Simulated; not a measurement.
## Simulated STM of Al(100)-(2x1)-Cu surface alloy

What would an STM show on Al(100)-(2x1)-Cu surface alloy at several biases?

Method: plane-wave DFT, PBE-D3(BJ), built-in PAW, in the first sound run; inputs show where later runs differ.

## (1) Starting point

The cell holds 8 atoms: 7 Al and 1 Cu. Its edges and angles: a = 5.728 Å, b = 2.864 Å, c = 23.551 Å, α = 90.0°, β = 90.0°, γ = 90.0°. Vacuum lies along c.

## (2) Relaxation

The structure is relaxed first, because levels and dipoles at a surface follow the positions of the outer atoms.

The input, input.yaml:

```yaml
crystal:
  lattice:
    - [5.7275649276, 0.0, 0.0]
    - [0.0, 2.8637824638, 0.0]
    - [0.0, 0.0, 23.551]
  atoms:
    - { symbol: Al, position: [0.25, 0.5, 0.3609188569] }
    - { symbol: Al, position: [0.75, 0.5, 0.3609188569] }
    - { symbol: Al, position: [0.0, 0.0, 0.446902467] }
    - { symbol: Al, position: [0.5, 0.0, 0.446902467] }
    - { symbol: Al, position: [0.25, 0.5, 0.532886077] }
    - { symbol: Al, position: [0.75, 0.5, 0.532886077] }
    - { symbol: Al, position: [0.0, 0.0, 0.6188696871] }
    - { symbol: Cu, position: [0.5, 0.0, 0.6390811431] }
kpoints:
  mp_grid: { grid: [5, 10, 1] }
hamiltonian:
  xc: pbe
  dispersion: d3bj
scf:
  occupations: { method: fermi_dirac, width: 0.1 }
  convergence: { dr2_threshold: 1.0e-08 }
efield:
  axis: 3
  dipole_correction: true
  ramp_position: 0.97
  ramp_width: 0.06
relax:
  f_tol: 0.015
  max_steps: 90
  constraints: [{ sites: [0, 1, 2, 3] }]
output:
  write_potential: true
  write_density: true
  volumetric_format: npy
```

Command:

```bash
dft run input.yaml --threads 2 --pin off --max-ram 3072MiB --backend cpu --events-out ev --progress --plain --runs-dir out
```

Numbers of over 12 decimals in the logs are rounded to 6 here.

Log:

```text
Engine: dft, aarch64-unknown-linux-gnu
Pseudopotentials: kind: paw
Pseudopotential: Al, paw, valence charge 3, recommended cutoff 420 eV (normal), Al.paw
Pseudopotential: Cu, paw, valence charge 19, recommended cutoff 420 eV (normal), Cu.paw
Functional definition: PBE
  parameter kappa = 0.804
  parameter beta = 0.066725
  exchange = pbe_x(kappa = kappa, mu = beta*pi^2/3)
  correlation = pbe_c(beta = beta)
Crystal: 8 atoms, lattice volume = 386.295 Å³
Basis set: ecut = 420 eV, 7573 PW (Γ), exchange–correlation on 80×40×320 points (8 copies of the dense FFT grid, shifted against one another)
Bands: 28, of which v1, the nominal top of the filled ones, is band 20 counted from 1 (19 counted from 0)
Symmetry: 4 space group operations
Space group: Pmm2 (ITA 25), of the structure as read, at distance tolerance 7.3e-5 Å
k-points: 18 of 50
Non-local potential: Al, projectors of the file, l = 0: 2, l = 1: 2, l = 2: 1
Non-local potential: Cu, projectors of the file, l = 0: 3, l = 1: 2, l = 2: 3, l = 3: 1
PAW form: soft (Blöchl's): semilocal exchange-correlation on the pseudo side does not see the compensation charge
PAW one-centre angular grid: Al, 110 points (default); XC on 64 Gauss nodes
PAW one-centre angular grid: Cu, 590 points (default); XC on 64 Gauss nodes
Initial density: superposition of atomic densities (neutral atoms: chi_scale 0, normalization atom), corrected by the library's trained network
Initial wavefunctions: pseudopotential atomic-orbital guess
Functional: x = pbe(κ = 0.804, μ = 0.219515), c = pbe(β = 0.066725)
SCF iter   1: F=—  HF=-10386.885490 eV  |F-HF|=—  |Δ(HF+E_count)|=         —  Δρ=1.80e-3  dr2=1.01e-1  ethr=1.77e-3  p=-0.039 e·Å  D=-1.81e-2 V/Å  ΔV_dip=0.43 eV  dr2_dipole=4.94e-2  V_vac-E_F(+/−)=4.45/4.03 eV  ⟨swp⟩=9.5  Hψ=3053  notcnv=0
efield: sawtooth ramp at fractional position 0.9700 (set: `efield.ramp_position`, or a place that a band, a saddle search or an elastic batch's reference lends), width 0.0600; the density the first Hamiltonian is built on has a dipole p = -0.039 e·Å; the dipole correction subtracts the counter field D = -1.81e-2 V/Å, which shifts the + side's vacuum level by +0.43 eV against the − side's; the planar-averaged density in the ramp window peaks in size at 1.8e-5 e/Å³
preconditioner: auto → LDOS  [metal: Δε(μ)=0.016 eV  Ē_g=5.441 eV  σ=0.100 eV  W_gap=0.04  n_scr=36 (ndim 8)  ℏωp=10.7 eV  f_vac=0.542  D(μ)=3.52/eV (n_scr^D=18)  β→1.0]
SCF iter   2: F=—  HF=-10386.883245 eV  |F-HF|=—  |Δ(HF+E_count)|=   2.24e-3  Δρ=9.19e-4  dr2=3.17e-3  ethr=2.52e-4  p=-0.016 e·Å  D=-7.46e-3 V/Å  ΔV_dip=0.18 eV  dr2_dipole=6.09e-4  V_vac-E_F(+/−)=4.49/4.31 eV  ⟨swp⟩=1.5  Hψ=675  notcnv=0  defer=1
SCF iter   3: F=—  HF=-10386.884466 eV  |F-HF|=—  |Δ(HF+E_count)|=   1.22e-3  Δρ=1.49e-3  dr2=5.62e-3  ethr=7.94e-6  p=-0.019 e·Å  D=-8.78e-3 V/Å  ΔV_dip=0.21 eV  dr2_dipole=1.56e-4  V_vac-E_F(+/−)=4.49/4.29 eV  ⟨swp⟩=2.7  Hψ=1000  notcnv=0  defer=1
SCF iter   4: F=—  HF=-10386.883609 eV  |F-HF|=—  |Δ(HF+E_count)|=   8.57e-4  Δρ=3.59e-4  dr2=3.27e-4  ethr=7.94e-6  p=-0.020 e·Å  D=-9.24e-3 V/Å  ΔV_dip=0.22 eV  dr2_dipole=3.67e-5  V_vac-E_F(+/−)=4.51/4.29 eV  ⟨swp⟩=2.0  Hψ=841  notcnv=0  defer=1
SCF iter   5: F=—  HF=-10386.883570 eV  |F-HF|=—  |Δ(HF+E_count)|=   3.92e-5  Δρ=2.76e-5  dr2=5.00e-6  ethr=8.18e-7  p=-0.019 e·Å  D=-8.92e-3 V/Å  ΔV_dip=0.21 eV  dr2_dipole=9.49e-8  V_vac-E_F(+/−)=4.51/4.30 eV  ⟨swp⟩=2.4  Hψ=811  notcnv=0  defer=1
SCF iter   6: F=—  HF=-10386.883859 eV  |F-HF|=—  |Δ(HF+E_count)|=   2.89e-4  Δρ=5.49e-6  dr2=1.65e-7  ethr=1.25e-8  p=-0.019 e·Å  D=-9.01e-3 V/Å  ΔV_dip=0.21 eV  dr2_dipole=6.19e-9  V_vac-E_F(+/−)=4.51/4.29 eV  ⟨swp⟩=2.6  Hψ=921  notcnv=0  defer=1
SCF iter   7: F=—  HF=-10386.883860 eV  |F-HF|=—  |Δ(HF+E_count)|=   6.12e-7  Δρ=4.85e-6  dr2=9.29e-8  ethr=4.12e-10  p=-0.019 e·Å  D=-9.02e-3 V/Å  ΔV_dip=0.21 eV  dr2_dipole=1.38e-8  V_vac-E_F(+/−)=4.51/4.29 eV  ⟨swp⟩=2.5  Hψ=952  notcnv=0  defer=1
SCF iter   8: F=—  HF=-10386.883860 eV  |F-HF|=—  |Δ(HF+E_count)|=   1.60e-8  Δρ=3.11e-6  dr2=2.59e-8  ethr=2.32e-10  p=-0.019 e·Å  D=-9.03e-3 V/Å  ΔV_dip=0.21 eV  dr2_dipole=1.29e-9  V_vac-E_F(+/−)=4.51/4.29 eV  ⟨swp⟩=1.1  Hψ=504  notcnv=0  defer=1
SCF iter   9: F=-10386.883860 eV  HF=-10386.883860 eV  |F-HF|=3.76e-9  |Δ(HF+E_count)|=  1.36e-10  Δρ=4.95e-7  dr2=6.67e-10  ethr=2.50e-11  p=-0.019 e·Å  D=-9.03e-3 V/Å  ΔV_dip=0.21 eV  dr2_dipole=1.19e-11  V_vac-E_F(+/−)=4.51/4.29 eV  ⟨swp⟩=9.4  Hψ=3295  notcnv=0
SCF 1 converged in 9 iterations: F = -10386.883860 eV  dr2 = 6.67e-10
  greatest PAW one-centre occupation: 1.000 electrons in one spin orbital (limit 2), on the Cu atom at site 7 (counted from 0), in its partial waves of l = 0
relax step   1: F+E_penalty+E_count = -10386.88385982 eV  Δ(F+E_penalty+E_count) = +0.000e0 eV  max|allowed force component| = 1.085e0 eV/Å  Δτ_max = 0.0000 Å  (9 SCF iters, accepted)
Initial density: handed on by an earlier stage of this run
Initial wavefunctions: those handed on with the density
iter 1 solved again at ethr=9.01e-4 eV; its pass at ethr=3.10e-3 eV (dr2=3.60e-1 eV) is discarded
SCF iter   1: F=—  HF=-10387.238202 eV  |F-HF|=—  |Δ(HF+E_count)|=         —  Δρ=1.14e-2  dr2=3.50e-1  ethr=9.01e-4  p=-0.019 e·Å  D=-9.03e-3 V/Å  ΔV_dip=0.21 eV  dr2_dipole=8.99e-3  V_vac-E_F(+/−)=4.50/4.29 eV  ⟨swp⟩=1.1  Hψ=2295  notcnv=0  defer=1
efield: sawtooth ramp at fractional position 0.9700 (set: `efield.ramp_position`, or a place that a band, a saddle search or an elastic batch's reference lends), width 0.0600; the density the first Hamiltonian is built on has a dipole p = -0.019 e·Å; the dipole correction subtracts the counter field D = -9.03e-3 V/Å, which shifts the + side's vacuum level by +0.21 eV against the − side's; the planar-averaged density in the ramp window peaks in size at 2.5e-6 e/Å³
preconditioner: auto → LDOS  [metal: Δε(μ)=0.069 eV  Ē_g=5.461 eV  σ=0.100 eV  W_gap=0.17  n_scr=36 (ndim 8)  ℏωp=10.7 eV  f_vac=0.543  D(μ)=3.63/eV (n_scr^D=18)  β→1.0]
SCF iter   2: F=—  HF=-10387.256471 eV  |F-HF|=—  |Δ(HF+E_count)|=   1.83e-2  Δρ=1.25e-2  dr2=3.70e-1  ethr=8.75e-4  p=-0.030 e·Å  D=-1.42e-2 V/Å  ΔV_dip=0.34 eV  dr2_dipole=2.20e-2  V_vac-E_F(+/−)=4.63/4.29 eV  ⟨swp⟩=2.4  Hψ=1035  notcnv=0  defer=1
SCF iter   3: F=—  HF=-10387.179077 eV  |F-HF|=—  |Δ(HF+E_count)|=   7.74e-2  Δρ=9.00e-4  dr2=1.50e-2  ethr=8.75e-4  p=-0.019 e·Å  D=-8.93e-3 V/Å  ΔV_dip=0.21 eV  dr2_dipole=4.10e-3  V_vac-E_F(+/−)=4.51/4.30 eV  ⟨swp⟩=2.0  Hψ=952  notcnv=0  defer=2
[...]
SCF iter   9: F=-10387.429162 eV  HF=-10387.429162 eV  |F-HF|=1.05e-8  |Δ(HF+E_count)|=   2.02e-7  Δρ=6.93e-7  dr2=1.53e-9  ethr=2.50e-11  p=-0.011 e·Å  D=-5.18e-3 V/Å  ΔV_dip=0.12 eV  dr2_dipole=1.65e-11  V_vac-E_F(+/−)=4.44/4.32 eV  ⟨swp⟩=9.6  Hψ=3390  notcnv=0
SCF 3 converged in 9 iterations: F = -10387.429162 eV  dr2 = 1.53e-9
relax step   3: F+E_penalty+E_count = -10387.42916169 eV  Δ(F+E_penalty+E_count) = -2.487e-1 eV  max|allowed force component| = 1.004e0 eV/Å  Δτ_max = 0.1932 Å  (9 SCF iters, accepted)
[...]
relax step   4: F+E_penalty+E_count = -10387.60217191 eV  Δ(F+E_penalty+E_count) = -1.730e-1 eV  max|allowed force component| = 6.497e-1 eV/Å  Δτ_max = 0.1950 Å  (9 SCF iters, accepted)
[...]
relax step   5: F+E_penalty+E_count = -10387.69793408 eV  Δ(F+E_penalty+E_count) = -9.576e-2 eV  max|allowed force component| = 4.041e-1 eV/Å  Δτ_max = 0.2000 Å  (9 SCF iters, accepted)
[...]
relax step   6: F+E_penalty+E_count = -10387.73359160 eV  Δ(F+E_penalty+E_count) = -3.566e-2 eV  max|allowed force component| = 8.664e-2 eV/Å  Δτ_max = 0.1872 Å  (10 SCF iters, accepted)
SCF iter   1: F=—  HF=-10387.734934 eV  |F-HF|=—  |Δ(HF+E_count)|=         —  Δρ=6.77e-4  dr2=1.20e-3  ethr=7.43e-5  p=-0.003 e·Å  D=-1.55e-3 V/Å  ΔV_dip=0.04 eV  dr2_dipole=4.56e-6  V_vac-E_F(+/−)=4.40/4.36 eV  ⟨swp⟩=2.1  Hψ=1157  notcnv=0  defer=4
efield: sawtooth ramp at fractional position 0.9700 (set: `efield.ramp_position`, or a place that a band, a saddle search or an elastic batch's reference lends), width 0.0600; the density the first Hamiltonian is built on has a dipole p = -0.003 e·Å; the dipole correction subtracts the counter field D = -1.55e-3 V/Å, which shifts the + side's vacuum level by +0.04 eV against the − side's; the planar-averaged density in the ramp window peaks in size at 2.2e-6 e/Å³
preconditioner: auto → LDOS  [metal: Δε(μ)=0.028 eV  Ē_g=5.966 eV  σ=0.100 eV  W_gap=0.07  n_scr=36 (ndim 8)  ℏωp=10.7 eV  f_vac=0.555  D(μ)=3.73/eV (n_scr^D=18)  β→1.0]
SCF iter   2: F=—  HF=-10387.735063 eV  |F-HF|=—  |Δ(HF+E_count)|=   1.29e-4  Δρ=1.07e-3  dr2=2.64e-3  ethr=3.00e-6  p=-0.003 e·Å  D=-1.41e-3 V/Å  ΔV_dip=0.03 eV  dr2_dipole=2.11e-5  V_vac-E_F(+/−)=4.39/4.36 eV  ⟨swp⟩=2.2  Hψ=1045  notcnv=0  defer=4
SCF iter   3: F=—  HF=-10387.734717 eV  |F-HF|=—  |Δ(HF+E_count)|=   3.46e-4  Δρ=5.72e-4  dr2=8.00e-4  ethr=3.00e-6  p=-0.004 e·Å  D=-1.66e-3 V/Å  ΔV_dip=0.04 eV  dr2_dipole=1.43e-5  V_vac-E_F(+/−)=4.40/4.36 eV  ⟨swp⟩=2.0  Hψ=881  notcnv=0  defer=4
SCF iter   4: F=—  HF=-10387.734580 eV  |F-HF|=—  |Δ(HF+E_count)|=   1.37e-4  Δρ=1.58e-4  dr2=5.98e-5  ethr=2.00e-6  p=-0.004 e·Å  D=-1.66e-3 V/Å  ΔV_dip=0.04 eV  dr2_dipole=6.18e-7  V_vac-E_F(+/−)=4.40/4.36 eV  ⟨swp⟩=2.2  Hψ=662  notcnv=0  defer=4
SCF iter   5: F=—  HF=-10387.734804 eV  |F-HF|=—  |Δ(HF+E_count)|=   2.24e-4  Δρ=4.38e-5  dr2=4.58e-6  ethr=1.49e-7  p=-0.004 e·Å  D=-1.64e-3 V/Å  ΔV_dip=0.04 eV  dr2_dipole=4.73e-8  V_vac-E_F(+/−)=4.40/4.36 eV  ⟨swp⟩=2.3  Hψ=825  notcnv=0  defer=4
SCF iter   6: F=—  HF=-10387.734775 eV  |F-HF|=—  |Δ(HF+E_count)|=   2.85e-5  Δρ=1.23e-5  dr2=3.67e-7  ethr=1.14e-8  p=-0.003 e·Å  D=-1.63e-3 V/Å  ΔV_dip=0.04 eV  dr2_dipole=3.41e-9  V_vac-E_F(+/−)=4.40/4.36 eV  ⟨swp⟩=2.2  Hψ=881  notcnv=0  defer=4
SCF iter   7: F=—  HF=-10387.734776 eV  |F-HF|=—  |Δ(HF+E_count)|=   1.01e-7  Δρ=2.55e-6  dr2=2.25e-8  ethr=9.17e-10  p=-0.003 e·Å  D=-1.63e-3 V/Å  ΔV_dip=0.04 eV  dr2_dipole=8.86e-10  V_vac-E_F(+/−)=4.40/4.36 eV  ⟨swp⟩=2.3  Hψ=730  notcnv=0  defer=4
SCF iter   8: F=-10387.734776 eV  HF=-10387.734776 eV  |F-HF|=7.09e-9  |Δ(HF+E_count)|=   5.79e-9  Δρ=9.11e-7  dr2=2.52e-9  ethr=2.50e-11  p=-0.003 e·Å  D=-1.63e-3 V/Å  ΔV_dip=0.04 eV  dr2_dipole=1.34e-11  V_vac-E_F(+/−)=4.40/4.36 eV  ⟨swp⟩=9.2  Hψ=3181  notcnv=0
SCF 7 converged in 8 iterations: F = -10387.734776 eV  dr2 = 2.52e-9
relax step   7: F+E_penalty+E_count = -10387.73477559 eV  Δ(F+E_penalty+E_count) = -1.184e-3 eV  max|allowed force component| = 8.578e-3 eV/Å  Δτ_max = 0.0124 Å  (8 SCF iters, accepted)
NSCF: frozen V_eff on 18 k-points
the band table was solved once a step of the walk had ended and its energy, with any forces and stress, was formed, with the checks that follow a solve (3136 applications of the Hamiltonian). They found nothing against the state; the energy, forces and stress were not computed again (output.eigenvalues in the input reference)
WARN: The output density's exchange-correlation potential varies sharply where the density is thin. Do not read a vacuum level from v_tot or v_xc, or from such a field of the output density. On a cell that repeats whose density bears no net charge and no dipole along the vacuum's axis use v_es (v_loc + v_h of the components); under efield.dipole_correction with no amplitude use v_es + v_field, which holds any externa [...]
SCF converged after 8 iterations
Free energy (F): -10387.734776 eV
Harris-Foulkes:  -10387.734776 eV  (|F-HF|=7.09e-9)
Internal energy: -10387.615086 eV  (E = F + TS)
E sigma→0 (E₀):  -10387.674931 eV
Entropy (-TS):   -0.119690 eV (-14.961 meV/atom)
Fermi energy:    0.033421 eV
Dipole field:    D = -0.001628 V/Å  (p = -0.003475 e·Å, saw-weighted, corrected)
Work function:   Φ+ = 4.3990 eV   Φ− = 4.3606 eV
Levels:          The Fermi level and band energies are counted from a zero that moves with the ramp; work functions are not
--- Per-component energies (eV) ---
  E_band       = -768.591475
  E_kinetic    = 449.843439
  E_local      = -23369.468849  (includes V_loc(G=0)·N_el)
  E_nonlocal   = 464.415972
  E_hartree    = 11238.412287
  E_xc         = -361.483442
  E_vxc        = -309.837383  (∫ρ·V_xc dr)
  E_paw        = -4935.548826  (= ΣΔE_a)
  E_vpaw       = -480.425184  (= ΣTr[D̂ρ^β])
  E_aug_tail   = 0.000260  (compensation charges beyond the density's cutoff)
  E_efield     = 0.000003  (sawtooth field / dipole correction)
  E_vefield    = 0.049616  (∫n·V_field dr)
  E_ewald      = 6128.207134
  E_disp       = -1.993063  (pairwise vdW)
  E_smearing   = -0.119690  (= −TS)
  E_closure    = 0.000000  (closes the sum)
  Σ components = -10387.734776   (vs F -10387.734776, Δ=0.00e0)
--- Forces (eV/Å), atoms counted from 1 ---
  atom   1  Al    -0.00570378     0.00000000    -0.13187516
  atom   2  Al     0.00570378     0.00000000    -0.13187516
  atom   3  Al     0.00000000     0.00000000     0.07186906
  atom   4  Al     0.00000000     0.00000000     0.19636212
  atom   5  Al    -0.00857764     0.00000000    -0.00374380
  atom   6  Al     0.00857764     0.00000000    -0.00374380
  atom   7  Al     0.00000000     0.00000000     0.00105532
  atom   8  Cu     0.00000000     0.00000000     0.00193781
  max |Σ_I F_I| component: 1.36e-5 eV/Å
--- Band table (eV; the first three rows and the last of 18) ---
  k-point 0: bands = [... 16 lower, -2.7884, -2.3073, -1.7858, -1.3076, 0.6123, 1.0499, 1.8035, 3.3294, ... 4 higher]
  k-point 1: bands = [... 16 lower, -2.7706, -2.0780, -1.6454, -1.1458, 0.7781, 1.2281, 1.9588, 3.3845, ... 4 higher]
  k-point 2: bands = [... 16 lower, -2.6583, -1.5068, -1.2139, -0.6587, 0.6743, 1.2731, 1.7436, 2.2002, ... 4 higher]
  k-point 17: bands = [... 16 lower, -2.1641, -1.6525, -1.3732, -0.6220, -0.2134, 1.0000, 1.3067, 2.0831, ... 4 higher]
--- Relaxed structure (7 steps of the walk, 7 accepted, 0 SCFs on fresh bases) ---
  F+E_penalty+E_count = -10387.73477559 eV   max|allowed force component| = 8.578e-3 eV/Å
  atoms:
    - { symbol: Al, position: [0.25, 0.5, 0.360919] }
    - { symbol: Al, position: [0.75, 0.5, 0.360919] }
    - { symbol: Al, position: [0.0, 0.0, 0.446902467] }
    - { symbol: Al, position: [0.5, 0.0, 0.446902467] }
    - { symbol: Al, position: [0.244185, 0.5, 0.535423] }
    - { symbol: Al, position: [0.755815, 0.5, 0.535423] }
    - { symbol: Al, position: [0.0, 0.0, 0.621642] }
    - { symbol: Cu, position: [0.5, 0.0, 0.598404] }
```

Elapsed: 2.1 min, on 2 threads of Arm Neoverse N1, shared host; peak memory 0.57 GiB.

Relaxation path:

```tsv
step	energy less that of the first step (eV)	largest force component (eV/Å)
1	0.0000	1.0846
2	-0.2967	1.1333
3	-0.5453	1.0040
4	-0.7183	0.6497
5	-0.8141	0.4041
6	-0.8497	0.0866
7	-0.8509	0.0086
```

Forces are held to the 4 operations that the run works with; a distortion that breaks them can't arise in this run.

The atoms that moved most (Å):

```tsv
atom	dx	dy	dz	length
Cu8	0.000	0.000	-0.958	0.958
Al6	0.033	0.000	0.060	0.068
Al5	-0.033	0.000	0.060	0.068
Al7	0.000	0.000	0.065	0.065
```

The relaxed structure:

```cif
data_structure
_symmetry_space_group_name_H-M 'P 1'
_symmetry_Int_Tables_number 1
_cell_length_a 5.7276
_cell_length_b 2.8638
_cell_length_c 23.5510
_cell_angle_alpha 90.000
_cell_angle_beta 90.000
_cell_angle_gamma 90.000
_cell_volume 386.30
loop_
_atom_site_label
_atom_site_type_symbol
_atom_site_fract_x
_atom_site_fract_y
_atom_site_fract_z
_atom_site_occupancy
Al1 Al 0.25000 0.50000 0.36092 1
Al2 Al 0.75000 0.50000 0.36092 1
Al3 Al 0.00000 0.00000 0.44690 1
Al4 Al 0.50000 0.00000 0.44690 1
Al5 Al 0.24418 0.50000 0.53542 1
Al6 Al 0.75582 0.50000 0.53542 1
Al7 Al 0.00000 0.00000 0.62164 1
Cu8 Cu 0.50000 0.00000 0.59840 1
```

Numbers from this step:

```
energy at zero smearing        : -10387.6749 eV
work function, upper face      : 4.399 eV
work function, lower face      : 4.361 eV
dipole along the normal        : -0.003475 e·Å
step between the vacuum levels : 0.03834 eV
```

The relaxation took 7 steps and lowered the energy by 0.85 eV; the largest force on the free atoms ends at 0.0086 eV/Å.

The work function of the upper face is 4.40 eV.

(Continued in part 2 of 4.)

[Logs are printed without paths, hosts, clocks, repeated set-up lines and the standing remarks that a program may print on its own settings, such as how far it seeks lower states.]

[Hosts, paths, dates, database ids (printed as entryN), source tags and the programs' standing remarks are cut or masked in the printed files.]
